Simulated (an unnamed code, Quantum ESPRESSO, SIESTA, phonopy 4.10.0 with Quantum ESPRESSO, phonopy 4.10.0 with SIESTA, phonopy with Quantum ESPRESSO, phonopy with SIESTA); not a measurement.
**CaSc (Pm-3m): converging finite-displacement phonons**

Wanted: convergence of finite-displacement phonons of CaSc (Pm-3m).

Calculated with Quantum ESPRESSO 7.5; DFT PBE, scalar-relativistic, plane waves, JTH PAW pseudopotentials (first level).

The structure was built from a prototype and need not be the compound's stable phase.

### 1. Starting point

Symmetry: Pm-3m, No. 221, cubic system. Conventional cell: a = 3.993 Å, b = 3.993 Å, c = 3.993 Å, α = 90.00°, β = 90.00°, γ = 90.00°. Nearest to Ca lie 8 Sc at 3.46 Å. Nearest to Sc lie 8 Ca at 3.46 Å. Farther neighbours are not listed.

### 2. A probe with smearing

A cheap run with smearing and empty bands tells whether the crystal has a gap, which sets the smearing width and the k meshes later on.

This step: DFT PBE, scalar-relativistic, plane waves, PAW; PAW set soft_1 (unnamed code).

Contents of input.yaml:

```yaml
crystal:
  lattice:
    - [3.992695, 0.0, 0.0]
    - [0.0, 3.992695, 0.0]
    - [0.0, 0.0, 3.992695]
  atoms:
    - { symbol: Ca, position: [0.0, 0.0, 0.0] }
    - { symbol: Sc, position: [0.5, 0.5, 0.5] }
kpoints:
  mp_grid: { grid: [4, 4, 4] }
hamiltonian:
  xc: pbe
  pseudopotentials: { kind: paw, paw: { folder: soft_1 } }
scf:
  occupations: { method: gaussian, width: 0.1 }
output:
  forces: true
  stress: true
  eigenvalues: true
```

Started as:

```console
> dft run input.yaml --threads 2 --pin off --max-ram 5120MiB --backend cpu --events-out ev --progress --plain --runs-dir out
```

Numbers of over 12 decimals in the logs are rounded to 6 here.

The log of the run:

```text
Engine: dft, aarch64-unknown-linux-gnu
Pseudopotentials: kind: paw
Pseudopotential: Ca, paw, valence charge 10, recommended cutoff 420 eV (normal), soft_1/Ca.paw
Pseudopotential: Sc, paw, valence charge 11, recommended cutoff 420 eV (normal), soft_1/Sc.paw
Functional definition: PBE
  parameter kappa = 0.804
  parameter beta = 0.066725
  exchange = pbe_x(kappa = kappa, mu = beta*pi^2/3)
  correlation = pbe_c(beta = beta)
Crystal: 2 atoms, lattice volume = 63.650 Å³
Basis set: ecut = 420 eV, 1237 PW (Γ), exchange–correlation on 54×54×54 points (8 copies of the dense FFT grid, shifted against one another)
Bands: 15, of which v1, the nominal top of the filled ones, is band 11 counted from 1 (10 counted from 0)
Symmetry: 48 space group operations
Space group: Pm-3m (ITA 221), of the structure as read, at distance tolerance 4.0e-5 Å
k-points: 10 of 64
Non-local potential: Ca, projectors of the file, l = 0: 3, l = 1: 2, l = 2: 2
[...]
E_aug_tail   = 0.000038  (compensation charges beyond the density's cutoff)
  E_ewald      = -1448.853945
  E_smearing   = -0.011855  (= −TS)
  E_closure    = -0.000000  (closes the sum)
  Σ components = -3952.102452   (vs F -3952.102452, Δ=0.00e0)
--- Forces (eV/Å), atoms counted from 1 ---
  atom   1  Ca     0.00000000     0.00000000     0.00000000
  atom   2  Sc     0.00000000    -0.00000000     0.00000000
  max |Σ_I F_I| component: 5.43e-29 eV/Å
--- Stress (GPa, compression-positive) ---
       -0.455241       0.000000       0.000000
        0.000000      -0.455241       0.000000
        0.000000       0.000000      -0.455241
  P = ⅓ Tr σ = -0.4552 GPa (-4.552 kbar)
--- Band table (eV; the first three rows and the last of 10) ---
  k-point 0: bands = [... 7 lower, -15.1513, 2.3168, 6.2665, 6.2665, 8.3585, 8.3585, 8.3585, 10.1607]
  k-point 1: bands = [... 7 lower, -15.1495, 2.9938, 6.1749, 6.6227, 8.1794, 8.1794, 8.5028, 9.5715]
  k-point 2: bands = [... 7 lower, -15.1476, 4.5882, 4.8790, 7.1954, 8.0147, 8.0147, 8.6708, 8.7671]
  k-point 9: bands = [... 7 lower, -15.2063, 6.7739, 6.7739, 6.7739, 7.2480, 7.2480, 7.2480, 9.0869]
[key lines of the parts left out:]
SCF converged after 7 iterations
Free energy (F): -3952.102452 eV
Fermi energy:    6.907863 eV
```

It took 0.5 s on 2 threads of Arm Neoverse V2, shared host; peak memory 0.28 GiB.

Worked out from the results:

* pressure: -0.4552 GPa
* volume per atom: 31.82 Å³
* gap on the k-mesh: 0 eV

No gap opens on this mesh, so smearing is kept; the start stands at -0.46 GPa.

### 3. The level's own cell, Quantum ESPRESSO PBE

A level has its own equilibrium cell, which is sought here; levels that aren't relaxed below take the first one's cell. Plane waves with JTH PAW potentials: the basis doesn't move with the atoms and converges with the cutoff.

This step: DFT PBE, scalar-relativistic, plane waves, JTH PAW pseudopotentials (Quantum ESPRESSO 7.5).

Contents of relax.py:

```python
import os
import numpy as np
from ase.io import read, write
from ase.calculators.espresso import Espresso, EspressoProfile
from ase.constraints import FixSymmetry
from ase.optimize import BFGS
from ase.filters import FrechetCellFilter

def calculator(label):
    return Espresso(profile=EspressoProfile(command='mpirun -n 2 pw.x -nk 2', pseudo_dir=os.path.abspath('pseudo')), directory=label,
                    pseudopotentials={'Ca': 'Ca.upf', 'Sc': 'Sc.upf'}, kpts=(10, 10, 10),
                    input_data=dict(ecutwfc=54.0, ecutrho=270.0, occupations='smearing', smearing='fd', degauss=0.00735, conv_thr=1e-10,
                                    mixing_beta=0.7, electron_maxstep=200, tprnfor=True, tstress=True))

atoms = read('POSCAR')
atoms.set_constraint(FixSymmetry(atoms, symprec=1e-3))
atoms.calc = calculator('relax')
opt = BFGS(FrechetCellFilter(atoms), trajectory='relax.traj')
if not opt.run(fmax=0.002, steps=80):
    raise RuntimeError('relaxation not converged')
print('cell', atoms.cell.cellpar().round(4), 'volume per atom', round(atoms.get_volume() / len(atoms), 4))
```

Contents of POSCAR:

```
Ca Sc
 1.0000000000000000
     3.9926949999999999    0.0000000000000000    0.0000000000000000
     0.0000000000000000    3.9926949999999999    0.0000000000000000
     0.0000000000000000    0.0000000000000000    3.9926949999999999
 Ca  Sc 
   1   1
Direct
  0.0000000000000000  0.0000000000000000  0.0000000000000000
  0.5000000000000000  0.5000000000000000  0.5000000000000000
```

Started as:

```console
> python relax.py
```

The log of the run:

```text
[clock times left out]
Step          Energy          fmax
BFGS:    0    -3951.669812        0.028256
BFGS:    1    -3951.669826        0.024267
BFGS:    2    -3951.669859        0.004015
BFGS:    3    -3951.669842        0.000698
cell [ 3.986  3.986  3.986 90.    90.    90.   ] volume per atom 31.6656
```

Relaxation path:

| step | energy less that of the first step (eV) | volume (Å³) |
| --- | --- | --- |
| 1 | 0.0000 | 63.65 |
| 2 | 0.0000 | 63.61 |
| 3 | 0.0000 | 63.38 |
| 4 | 0.0000 | 63.33 |

| conventional cell, symmetrised | before | after | change |
| --- | --- | --- | --- |
| a (Å) | 3.993 | 3.986 | -0.2 % |
| b (Å) | 3.993 | 3.986 | -0.2 % |
| c (Å) | 3.993 | 3.986 | -0.2 % |
| volume (Å³/atom) | 31.82 | 31.67 | -0.5 % |

Final coordinates:

```xyz
2
Lattice="3.9860 0.0000 0.0000 0.0000 3.9860 0.0000 0.0000 0.0000 3.9860" Properties=species:S:1:pos:R:3 pbc="T T T"
Ca    0.0000    0.0000    0.0000
Sc    1.9930    1.9930    1.9930
```

Numbers from this step:

```yaml
volume_per_atom: 31.67 Å³
```

The cutoff is raised for this step, since the stress converges more slowly than the forces and a low one would shrink the cell.

### 4. Forces on displaced atoms, Quantum ESPRESSO PBE (own cell)

At the zone centre all cells move alike, so single atoms of the unit cell are moved, by 0.02 Å along the few directions that symmetry leaves unlike. A plane-wave run of another program serves as the yardstick of the series.

Contents of forces.py:

```python
import os
import numpy as np
from ase.io import read, write
from ase.calculators.espresso import Espresso, EspressoProfile
from glob import glob

def calculator(label):
    return Espresso(profile=EspressoProfile(command='mpirun -n 2 pw.x -nk 2', pseudo_dir=os.path.abspath('pseudo')), directory=label,
                    pseudopotentials={'Ca': 'Ca.upf', 'Sc': 'Sc.upf'}, kpts=(10, 10, 10),
                    input_data=dict(ecutwfc=40.0, ecutrho=200.0, occupations='smearing', smearing='fd', degauss=0.00735, conv_thr=1e-10,
                                    mixing_beta=0.7, electron_maxstep=200, tprnfor=True, tstress=False))

forces = []
for name in sorted(glob('POSCAR-*')):
    atoms = read(name, format='vasp')
    atoms.calc = calculator(name.replace('POSCAR', 'disp'))
    forces.append(atoms.get_forces())
    print(name, 'energy', round(atoms.get_potential_energy(), 6), 'eV  largest force', round(float(abs(forces[-1]).max()), 5), 'eV/A', flush=True)
np.save('forces.npy', np.array(forces))
```

Contents of POSCAR:

```
Ca Sc
 1.0000000000000000
     3.9860198999999978    0.0000000000000000    0.0000000000000000
     0.0000000000000000    3.9860198999999978    0.0000000000000000
     0.0000000000000000    0.0000000000000000    3.9860198999999978
 Ca  Sc 
   1   1
Direct
  0.0000000000000000  0.0000000000000000  0.0000000000000000
  0.5000000000000000  0.5000000000000000  0.5000000000000000
```

Contents of displace.py:

```python
import phonopy
from phonopy.interface.calculator import read_crystal_structure, write_supercells_with_displacements

cell, info = read_crystal_structure('POSCAR', interface_mode='vasp')
ph = phonopy.Phonopy(cell, supercell_matrix=[1, 1, 1], primitive_matrix='P')
ph.generate_displacements(distance=0.02)
write_supercells_with_displacements('vasp', ph.supercell, ph.supercells_with_displacements)
ph.save('phonopy_disp.yaml')
print(len(ph.supercells_with_displacements), 'displaced supercells of', len(ph.supercell), 'atoms')
```

Started as:

```console
> python displace.py
> python forces.py
```

The log of the run:

```text
POSCAR-001 energy -3951.662529 eV  largest force 0.06035 eV/A
POSCAR-002 energy -3951.662524 eV  largest force 0.06055 eV/A
```

The largest force component is 0.061 eV/Å. The forces are taken at 40 Ry, well under the cutoff of the relaxation, so they carry a larger basis error.

### 5. Force constants by phonopy, Quantum ESPRESSO PBE (own cell)

Forces over shifts give the constants, symmetry fills in the rest, and the drift of the forces is removed so that the acoustic modes vanish at Γ.

Contents of phonons.py:

```python
import numpy as np
import phonopy

ph = phonopy.load('phonopy_disp.yaml', produce_fc=False, is_nac=False)
f = np.load('forces.npy')
ph.forces = f - f.mean(axis=1, keepdims=True)
ph.produce_force_constants()
ph.symmetrize_force_constants()
ph.run_qpoints([[0, 0, 0]])
print('THz', np.round(ph.qpoints.frequencies[0], 3))
ph.set_irreps([0, 0, 0], degeneracy_tolerance=0.05)
ph.show_irreps()
```

Started as:

```console
> python phonons.py
```

The log of the run:

```text
THz [-0.     0.     0.     5.904  5.904  5.904]

-------------------------------
  Irreducible representations
-------------------------------
q-point: [0. 0. 0.]
Point group: m-3m
Point group at q-point: m-3m

Original rotation matrices:

     1         2         3         4         5         6
 --------  --------  --------  --------  --------  --------
  1  0  0  -1  0  0   0 -1  0   0  1  0  -1  0  0   1  0  0
  0  1  0   0 -1  0   1  0  0  -1  0  0   0 -1  0   0  1  0
  0  0  1   0  0 -1   0  0  1   0  0 -1   0  0  1   0  0 -1

     7         8         9        10        11        12
 --------  --------  --------  --------  --------  --------
  0  1  0   0 -1  0   1  0  0  -1  0  0   0 -1  0   0  1  0
 -1  0  0   1  0  0   0 -1  0   0  1  0  -1  0  0   1  0  0
  0  0  1   0  0 -1   0  0 -1   0  0  1   0  0 -1   0  0  1

    13        14        15        16        17        18
 --------  --------  --------  --------  --------  --------
 -1  0  0   1  0  0   0  1  0   0 -1  0   0  0  1   0  0 -1
  0  1  0   0 -1  0   1  0  0  -1  0  0   1  0  0  -1  0  0
  0  0 -1   0  0  1   0  0 -1   0  0  1   0  1  0   0 -1  0

    19        20        21        22        23        24
 --------  --------  --------  --------  --------  --------
  0  0  1   0  0 -1   0  0  1   0  0 -1   0  0  1   0  0 -1
  0 -1  0   0  1  0  -1  0  0   1  0  0   0  1  0   0 -1  0
  1  0  0  -1  0  0   0 -1  0   0  1  0  -1  0  0   1  0  0

    25        26        27        28        29        30
 --------  --------  --------  --------  --------  --------
  0  0 -1   0  0  1   0  0 -1   0  0  1   0  0 -1   0  0  1
  1  0  0  -1  0  0   0 -1  0   0  1  0  -1  0  0   1  0  0
  0 -1  0   0  1  0  -1  0  0   1  0  0   0  1  0   0 -1  0

    31        32        33        34        35        36
 --------  --------  --------  --------  --------  --------
  0  0 -1   0  0  1   0  1  0   0 -1  0   1  0  0  -1  0  0
[...]
37        38        39        40        41        42
 --------  --------  --------  --------  --------  --------
[...]
43        44        45        46        47        48
 --------  --------  --------  --------  --------  --------
[...]
Transformation matrix:

 1.000  0.000  0.000
 0.000  1.000  0.000
 0.000  0.000  1.000

Rotation matrices after transformation matrix:

     E         i        C4        S4       C4^2       sgh
 --------  --------  --------  --------  --------  --------
[...]
C4        S4       C4^2       sgh       C2        sgd
 --------  --------  --------  --------  --------  --------
[...]
C4^2       sgh       C2        sgd       C3        S6
 --------  --------  --------  --------  --------  --------
[...]
C2        sgd       C3        S6        C4        S4
 --------  --------  --------  --------  --------  --------
[...]
C3        S6        C2        sgd       C3        S6
 --------  --------  --------  --------  --------  --------
[...]
C4        S4        C3        S6        C4        S4
 --------  --------  --------  --------  --------  --------
[...]
0  1  0   0 -1  0   0  0  1   0  0 -1   0  0  1   0  0 -1
  1  0  0  -1  0  0   1  0  0  -1  0  0   0 -1  0   0  1  0

    C3        S6        C2        sgd       C3        S6
 --------  --------  --------  --------  --------  --------
  0 -1  0   0  1  0  -1  0  0   1  0  0   0 -1  0   0  1  0
  0  0  1   0  0 -1   0  0  1   0  0 -1   0  0 -1   0  0  1
 -1  0  0   1  0  0   0  1  0   0 -1  0   1  0  0  -1  0  0

    C2        sgd       C3        S6        C4        S4
 --------  --------  --------  --------  --------  --------
 -1  0  0   1  0  0   0  1  0   0 -1  0   1  0  0  -1  0  0
  0  0 -1   0  0  1   0  0 -1   0  0  1   0  0 -1   0  0  1
  0 -1  0   0  1  0  -1  0  0   1  0  0   0  1  0   0 -1  0

Character table:

  1 (  -0.000): T1u
    ( 3,   0.0) ( 3, 180.0) ( 1,   0.0) ( 1, 180.0) ( 1, 180.0) ( 1,   0.0)
    ( 1,   0.0) ( 1, 180.0) ( 1, 180.0) ( 1,   0.0) ( 1, 180.0) ( 1,   0.0)
    ( 1, 180.0) ( 1,   0.0) ( 1, 180.0) ( 1,   0.0) ( 0,   0.0) ( 0,   0.0)
    ( 1, 180.0) ( 1,   0.0) ( 0,   0.0) ( 0,   0.0) ( 1,   0.0) ( 1, 180.0)
    ( 0,   0.0) ( 0,   0.0) ( 1, 180.0) ( 1,   0.0) ( 0,   0.0) ( 0,   0.0)
    ( 1,   0.0) ( 1, 180.0) ( 0,   0.0) ( 0,   0.0) ( 1,   0.0) ( 1, 180.0)
    ( 0,   0.0) ( 0,   0.0) ( 1, 180.0) ( 1,   0.0) ( 0,   0.0) ( 0,   0.0)
    ( 1, 180.0) ( 1,   0.0) ( 0,   0.0) ( 0,   0.0) ( 1,   0.0) ( 1, 180.0)

  4 (   5.904): T1u
    ( 3,   0.0) ( 3, 180.0) ( 1,   0.0) ( 1, 180.0) ( 1, 180.0) ( 1,   0.0)
    ( 1,   0.0) ( 1, 180.0) ( 1, 180.0) ( 1,   0.0) ( 1, 180.0) ( 1,   0.0)
    ( 1, 180.0) ( 1,   0.0) ( 1, 180.0) ( 1,   0.0) ( 0,   0.0) ( 0,   0.0)
    ( 1, 180.0) ( 1,   0.0) ( 0,   0.0) ( 0,   0.0) ( 1,   0.0) ( 1, 180.0)
    ( 0,   0.0) ( 0,   0.0) ( 1, 180.0) ( 1,   0.0) ( 0,   0.0) ( 0,   0.0)
    ( 1,   0.0) ( 1, 180.0) ( 0,   0.0) ( 0,   0.0) ( 1,   0.0) ( 1, 180.0)
    ( 0,   0.0) ( 0,   0.0) ( 1, 180.0) ( 1,   0.0) ( 0,   0.0) ( 0,   0.0)
    ( 1, 180.0) ( 1,   0.0) ( 0,   0.0) ( 0,   0.0) ( 1,   0.0) ( 1, 180.0)
```

Worked out from the results:

- highest optical zone-centre mode (no LO-TO term): 196.9 cm⁻¹
- lowest optical zone-centre mode: 196.9 cm⁻¹

No LO-TO term; unit eigenvectors of the mass-weighted matrix. Modes at Γ, with each element's share of the kinetic energy:

| mode | frequency (cm⁻¹) | symmetry | Ca % | Sc % |
| --- | --- | --- | --- | --- |
| 1 | 0.0 | T1u | 47 | 53 |
| 2 | 0.0 | T1u | 47 | 53 |
| 3 | 0.0 | T1u | 47 | 53 |
| 4 | 196.9 | T1u | 53 | 47 |
| 5 | 196.9 | T1u | 53 | 47 |
| 6 | 196.9 | T1u | 53 | 47 |

Displacements in mode 4 (196.9 cm⁻¹), the largest set to 1:
```
Ca1  0.00  1.00  0.00
Sc2  0.00 -0.89  0.00
```

The lowest optical mode at Γ lies at 197 cm⁻¹.

### 6. Displaced cells, cutoff 600 Ry

The cutoff sets the plane-wave basis or, with atomic orbitals, the real-space grid on which the energy ripples as atoms move; second derivatives magnify both errors, so it is scanned. Strictly confined atomic orbitals (DZP) keep the basis small; forces then carry an error of the basis and a ripple from the real-space grid.

This step: DFT PBE, numerical atomic orbitals (DZP), PseudoDojo norm-conserving pseudopotentials converted to PSML (SIESTA 5.4.2).

Contents of forces.py:

```python
import os
import numpy as np
from ase.io import read, write
from ase.units import Rydberg
from ase.calculators.siesta import Siesta
from ase.calculators.siesta.parameters import Species
from glob import glob

def calculator(label):
    return Siesta(label='siesta', directory=label, command='mpirun -n 2 siesta < PREFIX.fdf > PREFIX.out', xc='PBE', basis_set='DZP',
                  energy_shift=0.005 * Rydberg, mesh_cutoff=600 * Rydberg, spin='non-polarized', pseudo_path=os.path.abspath('pseudo'), symlink_pseudos=True,
                  species=[Species(symbol=e, basis_set='DZP', pseudopotential=e + '.psml') for e in ['Ca', 'Sc']],
                  fdf_arguments={'kgrid.MonkhorstPack': ['10 0 0 0.0', '0 10 0 0.0', '0 0 10 0.0'], 'SCF.DM.Tolerance': 1e-6, 'MaxSCFIterations': 200, 'SCF.MustConverge': True,
                                 'ElectronicTemperature': '0.1 eV', 'SCF.Mixer.Weight': 0.2, 'SCF.Mixer.History': 8, 'Diag.ParallelOverK': True})

forces = []
for name in sorted(glob('POSCAR-*')):
    atoms = read(name, format='vasp')
    atoms.calc = calculator(name.replace('POSCAR', 'disp'))
    forces.append(atoms.get_forces())
    print(name, 'energy', round(atoms.get_potential_energy(), 6), 'eV  largest force', round(float(abs(forces[-1]).max()), 5), 'eV/A', flush=True)
np.save('forces.npy', np.array(forces))
```

POSCAR is that of step 4.

displace.py is that of step 4.

Started as:

```console
> python displace.py
> python forces.py
```

The log of the run:

```text
POSCAR-001 energy -2367.737849 eV  largest force 0.07278 eV/A
POSCAR-002 energy -2367.737837 eV  largest force 0.07312 eV/A
```

The largest force component is 0.073 eV/Å.

### 7. From forces to phonons, cutoff 600 Ry

phonons.py is that of step 5.

Started as:

```console
> python phonons.py
```

The log of the run:

```text
THz [0.    0.    0.    6.481 6.481 6.481]

-------------------------------
  Irreducible representations
-------------------------------
q-point: [0. 0. 0.]
Point group: m-3m
Point group at q-point: m-3m

Original rotation matrices:

     1         2         3         4         5         6
 --------  --------  --------  --------  --------  --------
  1  0  0  -1  0  0   0 -1  0   0  1  0  -1  0  0   1  0  0
  0  1  0   0 -1  0   1  0  0  -1  0  0   0 -1  0   0  1  0
  0  0  1   0  0 -1   0  0  1   0  0 -1   0  0  1   0  0 -1

     7         8         9        10        11        12
 --------  --------  --------  --------  --------  --------
[...]
13        14        15        16        17        18
 --------  --------  --------  --------  --------  --------
[...]
37        38        39        40        41        42
[...]
43        44        45        46        47        48
[...]
Transformation matrix:

 1.000  0.000  0.000
 0.000  1.000  0.000
 0.000  0.000  1.000

Rotation matrices after transformation matrix:

[...]
C4        S4       C4^2       sgh       C2        sgd
[...]
C4^2       sgh       C2        sgd       C3        S6
[...]
C2        sgd       C3        S6        C4        S4
[...]
C3        S6        C2        sgd       C3        S6
[...]
C4        S4        C3        S6        C4        S4
[...]
C3        S6        C2        sgd       C3        S6
 --------  --------  --------  --------  --------  --------
[...]
C2        sgd       C3        S6        C4        S4
 --------  --------  --------  --------  --------  --------
[...]
0  0 -1   0  0  1   0  0 -1   0  0  1   0  0 -1   0  0  1
  0 -1  0   0  1  0  -1  0  0   1  0  0   0  1  0   0 -1  0

Character table:

  1 (  -0.000): T1u
    ( 3,   0.0) ( 3, 180.0) ( 1,   0.0) ( 1, 180.0) ( 1, 180.0) ( 1,   0.0)
    ( 1,   0.0) ( 1, 180.0) ( 1, 180.0) ( 1,   0.0) ( 1, 180.0) ( 1,   0.0)
    ( 1, 180.0) ( 1,   0.0) ( 1, 180.0) ( 1,   0.0) ( 0,   0.0) ( 0,   0.0)
[...]
4 (   6.481): T1u
[...]
( 0,   0.0) ( 0,   0.0) ( 1, 180.0) ( 1,   0.0) ( 0,   0.0) ( 0,   0.0)
    ( 1, 180.0) ( 1,   0.0) ( 0,   0.0) ( 0,   0.0) ( 1,   0.0) ( 1, 180.0)
```

The highest optical mode goes from 197 cm⁻¹ in the first run to 216 cm⁻¹ in the same cell.

### 8. The two compared: Quantum ESPRESSO PBE JTH PAW 40 (own cell) and SIESTA PBE DZP, grid 600 Ry

Both runs label their modes, so like is set beside like.

Worked out from the results:

```yaml
root_mean_square_difference: 19.22 cm⁻¹
largest_difference: 19.22 cm⁻¹
```

Optical modes, paired by symmetry label. Frequencies side by side, by row:

| q (reciprocal lattice) | mode | Quantum ESPRESSO PBE JTH PAW 40 (own cell) (cm⁻¹) | SIESTA PBE DZP, grid 600 Ry (cm⁻¹) |
| --- | --- | --- | --- |
| 0 0 0 | 4 | 196.9 | 216.2 |
| 0 0 0 | 5 | 196.9 | 216.2 |
| 0 0 0 | 6 | 196.9 | 216.2 |

The largest difference on the solved modes is 19.2 cm⁻¹, 9.8 % of the first level's highest frequency, on a mode that goes from 197 to 216 cm⁻¹.

(Continued in part 2 of 2.)

[Host names and launcher messages were left out of these logs when they were recorded.]

[Logs are printed without paths, hosts, clocks, repeated set-up lines and the standing remarks that a program may print on its own settings, such as how far it seeks lower states.]

[Hosts, paths, dates, database ids (printed as entryN), source tags and the programs' standing remarks are cut or masked in the printed files.]
